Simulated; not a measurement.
# Simulated STM of Au(110)-(2x1)-Sn surface alloy, part 3 of 4

Wanted: filled- and empty-state images of Au(110)-(2x1)-Sn surface alloy.

Plane-wave DFT, PBE-D3(BJ), built-in PAW (the session's first sound run).

So far, work function, upper face (eV): step 2 (relaxation) 4.39; step 3 (images and spectra) 4.36.

## (4) Another functional: hamiltonian.xc = "lda"

This step: plane-wave DFT, LDA, built-in PAW; Tersoff-Hamann images, but for the change named below.

The geometry is kept and the functional is LDA; other changes against the main runs: but for the change named below files and no dispersion term, which doesn't act on the electrons.

input.yaml

```yaml
crystal:
  lattice:
    - [4.08, 0.0, 0.0]
    - [0.0, 5.7699913345, 0.0]
    - [0.0, 0.0, 23.1179913345]
  atoms:
    - { symbol: Au, position: [0.0, 0.0, 0.3676790028] }
    - { symbol: Au, position: [0.0, 0.5, 0.3676790028] }
    - { symbol: Au, position: [0.5, 0.25, 0.4300761987] }
    - { symbol: Au, position: [0.5, 0.75, 0.4300761987] }
    - { symbol: Au, position: [0.0, 0.0, 0.4945744425] }
    - { symbol: Au, position: [0.0, 0.5, 0.4966836765] }
    - { symbol: Au, position: [0.5, 0.2520282945, 0.56216449] }
    - { symbol: Au, position: [0.5, 0.7479717055, 0.56216449] }
    - { symbol: Au, position: [0.0, 0.0, 0.6210876342] }
    - { symbol: Sn, position: [0.0, 0.5, 0.630435626] }
kpoints:
  mp_grid: { grid: [14, 10, 1] }
hamiltonian:
  xc: lda
scf:
  occupations: { method: fermi_dirac, width: 0.05 }
  convergence: { dr2_threshold: 1.0e-09 }
  n_extra_bands: 22
efield:
  axis: 3
  dipole_correction: true
  ramp_position: 0.97
  ramp_width: 0.06
output:
  band_densities: [{ e_range: [-1.0, 0] }, { e_range: [0, 1.0] }]
  write_potential: true
  write_density: true
  volumetric_format: npy
```

Command:

```
$ dft run input.yaml --threads 4 --pin off --max-ram 6144MiB --backend cpu --events-out ev --progress --plain --runs-dir out
```

Numbers of over 12 decimals in the logs are rounded to 6 here.

What it wrote:

```text
[...]
Crystal: 10 atoms, lattice volume = 544.234 Å³
Basis set: ecut = 420 eV, 10647 PW (Γ)
Bands: 115, of which v1, the nominal top of the filled ones, is band 93 counted from 1 (92 counted from 0)
Symmetry: 4 space group operations
[...]
k-points: 48 of 140
[...]
SCF iter   1: F=—  HF=-121660.709800 eV  |F-HF|=—  |Δ(HF+E_count)|=         —  Δρ=4.80e-3  dr2=4.17e-1  ethr=1.77e-3  p=0.035 e·Å  D=1.16e-2 V/Å  ΔV_dip=-0.27 eV  dr2_dipole=1.43e-1  V_vac-E_F(+/−)=4.69/4.96 eV  ⟨swp⟩=8.2  Hψ=24693  notcnv=0  defer=305
[...]
SCF iter  10: F=-121660.677564 eV  HF=-121660.677564 eV  |F-HF|=2.18e-10  |Δ(HF+E_count)|=   1.79e-8  Δρ=2.51e-7  dr2=4.11e-10  ethr=1.00e-12  p=0.097 e·Å  D=3.23e-2 V/Å  ΔV_dip=-0.75 eV  dr2_dipole=2.50e-12  V_vac-E_F(+/−)=4.68/5.42 eV  ⟨swp⟩=17.2  Hψ=24729  notcnv=0
SCF 1 converged in 10 iterations: F = -121660.677564 eV  dr2 = 4.11e-10
[...]
SCF converged after 10 iterations
Free energy (F): -121660.677564 eV
[...]
Internal energy: -121660.648743 eV  (E = F + TS)
E sigma→0 (E₀):  -121660.663153 eV
Entropy (-TS):   -0.028821 eV (-2.882 meV/atom)
Fermi energy:    2.796501 eV
Dipole field:    D = 0.032271 V/Å  (p = 0.097060 e·Å, saw-weighted, corrected)
Work function:   Φ+ = 4.6778 eV   Φ− = 5.4238 eV
[...]
--- Band table (eV; the first three rows and the last of 48) ---
  k-point 0: bands = [... 89 lower, 1.6931, 2.0791, 2.3050, 2.9957, 3.2408, 4.1306, 4.2498, 4.4835, ... 18 higher]
  k-point 1: bands = [... 89 lower, 1.3877, 2.2045, 2.3497, 2.6224, 3.4100, 4.3007, 4.3792, 4.6497, ... 18 higher]
  k-point 2: bands = [... 89 lower, 1.1352, 1.5380, 2.2841, 2.7393, 3.6881, 4.7170, 4.7225, 5.2532, ... 18 higher]
  k-point 47: bands = [... 89 lower, 1.2820, 1.7481, 2.2013, 2.6443, 2.6832, 3.0571, 3.6886, 4.6182, ... 18 higher]
--- Band densities, each state counted as filled ---
  window                                       electrons  max residual (eV)  cut levels
  e_range: [-1, 0]                              3.814286             5.0e-6           0
  e_range: [0, 1]                               3.500000             1.8e-4           0
```

Run time: 2.2 min. Hardware: 4 threads of Arm Neoverse V1, shared host; peak memory 3.4 GiB.

Numbers from this step:

| Quantity | Value |
| --- | --- |
| energy at zero smearing | -121660.6632 eV |
| work function, upper face | 4.678 eV |
| work function, lower face | 5.424 eV |
| dipole along the normal | 0.09706 e·Å |
| decay constant at -1 V | 1.237 Å⁻¹ |
| decay constant at +1 V | 1.125 Å⁻¹ |
| step between the vacuum levels | -0.7461 eV |

Tip height over the top atom over a1 and a2. Constant current at the density 6.114e-04 e/Å^3, sample bias -1 V.

Ten even steps from '_' (1.96 Å) to '@' (2.88 Å):
```
********++++++====--::::..__________..::::--====++++++******
******++++++====----::....__________....::----====++++++****
******++++++====----::....__________....::----====++++++****
********++++++==----::....__________....::----==++++++******
####********++++==----::..__________..::----==++++********##
##########****++++==----::..........::----==++++****########
%%%%%%%%%%####****++==----::::..::::----==++****####%%%%%%%%
@@@@@@@@%%%%%%##****++==----::::::----==++****##%%%%%%@@@@@@
@@@@@@@@@@%%%%####**++++==----------==++++**####%%%%@@@@@@@@
@@@@@@@@@@@@%%%%##****++==----------==++****##%%%%@@@@@@@@@@
@@@@@@@@@@%%%%####**++++==----------==++++**####%%%%@@@@@@@@
@@@@@@@@%%%%%%##****++==----::::::----==++****##%%%%%%@@@@@@
%%%%%%%%%%####****++==----::::..::::----==++****####%%%%%%%%
##########****++++==----::..........::----==++++****########
####********++++==----::..__________..::----==++++********##
********++++++==----::....__________....::----==++++++******
******++++++====----::....__________....::----====++++++****
******++++++====----::....__________....::----====++++++****
********++++++====--::::..__________..::::--====++++++******
********++++++====--::::..__________..::::--====++++++******
```
Columns: a1 from 0 to 0.967; rows upwards: a2 from 0 to 0.95.

Tip height over the top atom over a1 and a2. Constant current at the density 9.096e-04 e/Å^3, sample bias +1 V.

Ten even steps from '_' (1.93 Å) to '@' (2.83 Å):
```
########****++++====--::..__________..::--====++++****######
########****++++==----::..__________..::----==++++****######
######******++++==----::..__________..::----==++++******####
########****++++==----::..__________..::----==++++****######
##########****++++==--::::..........::::--==++++****########
%%%%%%######****++++==----::::::::::----==++++****######%%%%
%%%%%%%%%%%%####**++++====----------====++++**####%%%%%%%%%%
@@@@@@@@%%%%%%####****++==============++****####%%%%%%@@@@@@
@@@@@@@@@@%%%%%%####**++++==========++++**####%%%%%%@@@@@@@@
@@@@@@@@@@@@%%%%####****++++======++++****####%%%%@@@@@@@@@@
@@@@@@@@@@%%%%%%####**++++==========++++**####%%%%%%@@@@@@@@
@@@@@@@@%%%%%%####****++==============++****####%%%%%%@@@@@@
%%%%%%%%%%%%####**++++====----------====++++**####%%%%%%%%%%
%%%%%%######****++++==----::::::::::----==++++****######%%%%
##########****++++==--::::..........::::--==++++****########
########****++++==----::..__________..::----==++++****######
######******++++==----::..__________..::----==++++******####
########****++++==----::..__________..::----==++++****######
########****++++====--::..__________..::--====++++****######
########******++====--::..__________..::--====++******######
```
Columns: a1 from 0 to 0.967; rows upwards: a2 from 0 to 0.95.

The work function comes to 4.68 eV, +0.31 eV from the first level.

## (5) Another functional: hamiltonian.xc = "rpbe"

This step: plane-wave DFT, RPBE, built-in PAW; Tersoff-Hamann images, but for the change named below.

The geometry is kept and the functional is RPBE; other changes against the main runs: but for the change named below files and no dispersion term, which doesn't act on the electrons.

input.yaml, as its differences from that of step 4:

```diff
@@ -19,3 +19,3 @@
 hamiltonian:
-  xc: lda
+  xc: rpbe
 scf:
```

What it wrote:

```text
[...]
Crystal: 10 atoms, lattice volume = 544.234 Å³
Basis set: ecut = 420 eV, 10647 PW (Γ)
Bands: 115, of which v1, the nominal top of the filled ones, is band 93 counted from 1 (92 counted from 0)
Symmetry: 4 space group operations
[...]
k-points: 48 of 140
[...]
SCF iter   1: F=—  HF=-124502.652013 eV  |F-HF|=—  |Δ(HF+E_count)|=         —  Δρ=2.94e-3  dr2=3.26e-1  ethr=1.77e-3  p=0.035 e·Å  D=1.16e-2 V/Å  ΔV_dip=-0.27 eV  dr2_dipole=1.21e-1  V_vac-E_F(+/−)=4.22/4.48 eV  ⟨swp⟩=7.7  Hψ=23550  notcnv=0  defer=278
[...]
SCF iter  10: F=-124502.655577 eV  HF=-124502.655577 eV  |F-HF|=0.00e0  |Δ(HF+E_count)|=   3.30e-9  Δρ=2.21e-7  dr2=5.30e-10  ethr=1.00e-12  p=0.080 e·Å  D=2.64e-2 V/Å  ΔV_dip=-0.61 eV  dr2_dipole=6.56e-11  V_vac-E_F(+/−)=4.23/4.84 eV  ⟨swp⟩=16.0  Hψ=24692  notcnv=0
SCF 1 converged in 10 iterations: F = -124502.655577 eV  dr2 = 5.30e-10
[...]
SCF converged after 10 iterations
Free energy (F): -124502.655577 eV
[...]
Internal energy: -124502.627669 eV  (E = F + TS)
E sigma→0 (E₀):  -124502.641623 eV
Entropy (-TS):   -0.027908 eV (-2.791 meV/atom)
Fermi energy:    3.321755 eV
Dipole field:    D = 0.026440 V/Å  (p = 0.079521 e·Å, saw-weighted, corrected)
Work function:   Φ+ = 4.2294 eV   Φ− = 4.8406 eV
[...]
--- Band table (eV; the first three rows and the last of 48) ---
  k-point 0: bands = [... 89 lower, 2.1975, 2.5782, 2.8179, 3.5200, 3.7602, 4.7053, 4.7993, 5.0187, ... 18 higher]
  k-point 1: bands = [... 89 lower, 1.8605, 2.7066, 2.8671, 3.1494, 3.9734, 4.8544, 4.9268, 5.1768, ... 18 higher]
  k-point 2: bands = [... 89 lower, 1.5748, 2.0152, 2.8140, 3.2885, 4.2510, 5.2516, 5.2613, 5.8109, ... 18 higher]
  k-point 47: bands = [... 89 lower, 1.7843, 2.2413, 2.7025, 3.1700, 3.1896, 3.5690, 4.2349, 5.1691, ... 18 higher]
--- Band densities, each state counted as filled ---
  window                                       electrons  max residual (eV)  cut levels
  e_range: [-1, 0]                              3.700000             1.8e-6           0
  e_range: [0, 1]                               3.471429             2.0e-4           0
```

It took 2.2 min on 4 threads; peak memory 3.5 GiB; 8.6 min of CPU time.

This step gave:

```yaml
energy_at_zero_smearing: -124502.6416 eV
work_function_upper_face: 4.229 eV
work_function_lower_face: 4.841 eV
dipole_along_the_normal: 0.07952 e·Å
decay_constant_at_minus_1_v: 1.162 Å⁻¹
decay_constant_at_plus_1_v: 1.047 Å⁻¹
step_between_the_vacuum_levels: -0.6113 eV
```

Tip height over the top atom over a1 and a2. Constant current at the density 6.732e-04 e/Å^3, sample bias -1 V.

Ten even steps from '0' (1.88 Å) to '9' (2.91 Å):
```
666655544322100000122344555666
666555443322100000122334455566
666555443321100000112334455566
666655544321100000112344555666
776666554432110001123445566667
877777665443211111234456677777
888887776554322222345567778888
999988877655433233455677888999
999998887665443334456678889999
999999887765443334456778899999
999998887665443334456678889999
999988877655433233455677888999
888887776554322222345567778888
877777665443211111234456677777
776666554432110001123445566667
666655544321100000112344555666
666555443321100000112334455566
666555443322100000122334455566
666655544322100000122344555666
666655544322110001122344555666
```
Columns: a1 from 0 to 0.967; rows upwards: a2 from 0 to 0.95.

Tip height over the top atom over a1 and a2. Constant current at the density 9.783e-04 e/Å^3, sample bias +1 V.

Values in Å, 12 rows by 16 columns, each cell a mean:
```
2.60 2.58 2.53 2.45 2.35 2.21 2.06 1.92 1.88 1.98 2.13 2.28 2.40 2.49 2.55 2.59
2.58 2.56 2.51 2.44 2.33 2.19 2.04 1.90 1.86 1.96 2.11 2.26 2.38 2.48 2.54 2.58
2.61 2.59 2.54 2.47 2.36 2.23 2.08 1.95 1.92 2.01 2.15 2.29 2.41 2.51 2.57 2.61
2.71 2.69 2.65 2.58 2.48 2.36 2.24 2.13 2.10 2.17 2.30 2.42 2.53 2.62 2.67 2.71
2.80 2.79 2.74 2.68 2.59 2.48 2.37 2.27 2.24 2.31 2.42 2.53 2.63 2.71 2.77 2.80
2.85 2.83 2.79 2.73 2.64 2.54 2.43 2.34 2.32 2.38 2.48 2.59 2.69 2.76 2.81 2.84
2.83 2.81 2.77 2.71 2.62 2.51 2.40 2.31 2.28 2.35 2.45 2.56 2.66 2.74 2.79 2.82
2.75 2.73 2.69 2.62 2.53 2.41 2.29 2.19 2.16 2.23 2.35 2.47 2.57 2.65 2.71 2.74
2.65 2.63 2.59 2.51 2.41 2.28 2.14 2.02 1.99 2.07 2.21 2.34 2.46 2.55 2.61 2.64
2.59 2.57 2.52 2.44 2.33 2.19 2.04 1.90 1.87 1.96 2.11 2.26 2.38 2.48 2.54 2.58
2.59 2.57 2.52 2.44 2.34 2.20 2.05 1.91 1.87 1.97 2.12 2.27 2.39 2.48 2.55 2.58
2.60 2.58 2.54 2.46 2.36 2.22 2.07 1.93 1.89 1.99 2.14 2.29 2.41 2.50 2.56 2.60
```
Columns: a1 from 0 to 0.967; rows upwards: a2 from 0 to 0.95.

The work function comes to 4.23 eV, -0.13 eV from the first level.

## (6) The same run with other settings

This step: plane-wave DFT, PBE-D3(BJ), built-in PAW; Tersoff-Hamann images.

A run with a changed input: it repeats the earlier run that gave the images with kpoints.mp_grid.grid from [14, 10, 1] to [4, 3, 1]; its output block differs too.

input.yaml, as its differences from that of step 5:

```diff
@@ -17,5 +17,6 @@
 kpoints:
-  mp_grid: { grid: [14, 10, 1] }
+  mp_grid: { grid: [4, 3, 1] }
 hamiltonian:
-  xc: rpbe
+  xc: pbe
+  dispersion: d3bj
 scf:
```

What it wrote:

```text
[...]
Crystal: 10 atoms, lattice volume = 544.234 Å³
Basis set: ecut = 420 eV, 10647 PW (Γ)
Bands: 115, of which v1, the nominal top of the filled ones, is band 93 counted from 1 (92 counted from 0)
Symmetry: 4 space group operations
[...]
k-points: 6 of 12
[...]
SCF iter   1: F=—  HF=-124370.715952 eV  |F-HF|=—  |Δ(HF+E_count)|=         —  Δρ=2.62e-3  dr2=1.49e-1  ethr=1.77e-3  p=0.035 e·Å  D=1.16e-2 V/Å  ΔV_dip=-0.27 eV  dr2_dipole=4.70e-3  V_vac-E_F(+/−)=4.31/4.58 eV  ⟨swp⟩=7.7  Hψ=2961  notcnv=0  defer=29
[...]
SCF iter  10: F=-124370.721657 eV  HF=-124370.721657 eV  |F-HF|=9.02e-10  |Δ(HF+E_count)|=   8.77e-9  Δρ=3.54e-7  dr2=9.64e-10  ethr=1.00e-12  p=0.081 e·Å  D=2.68e-2 V/Å  ΔV_dip=-0.62 eV  dr2_dipole=2.50e-10  V_vac-E_F(+/−)=4.37/4.99 eV  ⟨swp⟩=17.0  Hψ=2996  notcnv=0
SCF 1 converged in 10 iterations: F = -124370.721657 eV  dr2 = 9.64e-10
[...]
SCF converged after 10 iterations
Free energy (F): -124370.721657 eV
[...]
Internal energy: -124370.696361 eV  (E = F + TS)
E sigma→0 (E₀):  -124370.709009 eV
Entropy (-TS):   -0.025297 eV (-2.530 meV/atom)
Fermi energy:    3.186931 eV
Dipole field:    D = 0.026851 V/Å  (p = 0.080758 e·Å, saw-weighted, corrected)
Work function:   Φ+ = 4.3711 eV   Φ− = 4.9918 eV
[...]
--- Band table (eV; the first three rows and the last of 6) ---
  k-point 0: bands = [... 89 lower, 2.0730, 2.5469, 2.6769, 3.3050, 3.5284, 4.4787, 4.6990, 4.8825, ... 18 higher]
  k-point 1: bands = [... 89 lower, 1.3716, 1.4226, 2.2637, 3.2548, 4.8599, 5.4917, 5.7824, 5.8797, ... 18 higher]
  k-point 2: bands = [... 89 lower, 2.0916, 2.5000, 2.6884, 2.9896, 3.9776, 4.1164, 4.1971, 5.2381, ... 18 higher]
  k-point 5: bands = [... 89 lower, 1.9893, 2.1259, 2.3730, 2.7182, 3.2458, 3.7425, 4.2592, 4.4682, ... 18 higher]
--- Band densities, each state counted as filled ---
  window                                       electrons  max residual (eV)  cut levels
  e_range: [-1, 0]                              3.333333             1.8e-6           0
  e_range: [0, 1]                               3.666667             1.1e-4           0
```

Run time: 15 s. Hardware: 4 threads; peak memory 1.5 GiB.

| quantity | this run | earlier run | difference |
| --- | --- | --- | --- |
| work function, upper face (eV) | 4.371 | 4.364 | 0.0073 |
| work function, lower face (eV) | 4.992 | 5.017 | -0.025 |
| dipole along the normal (e·Å) | 0.08076 | 0.08501 | -0.0043 |
| decay constant at -1 V (Å⁻¹) | 1.169 | 1.187 | -0.019 |
| corrugation at -1 V, setpoint from 2.5 Å (Å) | 0.7817 | 0.9840 | -0.20 |
| decay constant at +1 V (Å⁻¹) | 1.070 | 1.074 | -0.0039 |
| corrugation at +1 V, setpoint from 2.5 Å (Å) | 0.9685 | 0.9460 | 0.023 |

What moves beyond 0.01 in its unit (for the dipole 0.5 % and 5e-5 e·Å, for corrugations under 0.1 Å a tenth of their size): corrugation at -1 V, setpoint from 2.5 Å (-0.202 Å), dipole along the normal (-0.00425 e·Å), work function, lower face (-0.0254 eV), corrugation at +1 V, setpoint from 2.5 Å (+0.0225 Å) and decay constant at -1 V (-0.0187 Å⁻¹).

The change shows in the results, which are not taken further.

(Part 3 of 4 ends here.)

[Logs are printed without paths, hosts, clocks, repeated set-up lines and the standing remarks that a program may print on its own settings, such as how far it seeks lower states.]

[Hosts, paths, dates, database ids (printed as entryN), source tags and the programs' standing remarks are cut or masked in the printed files.]
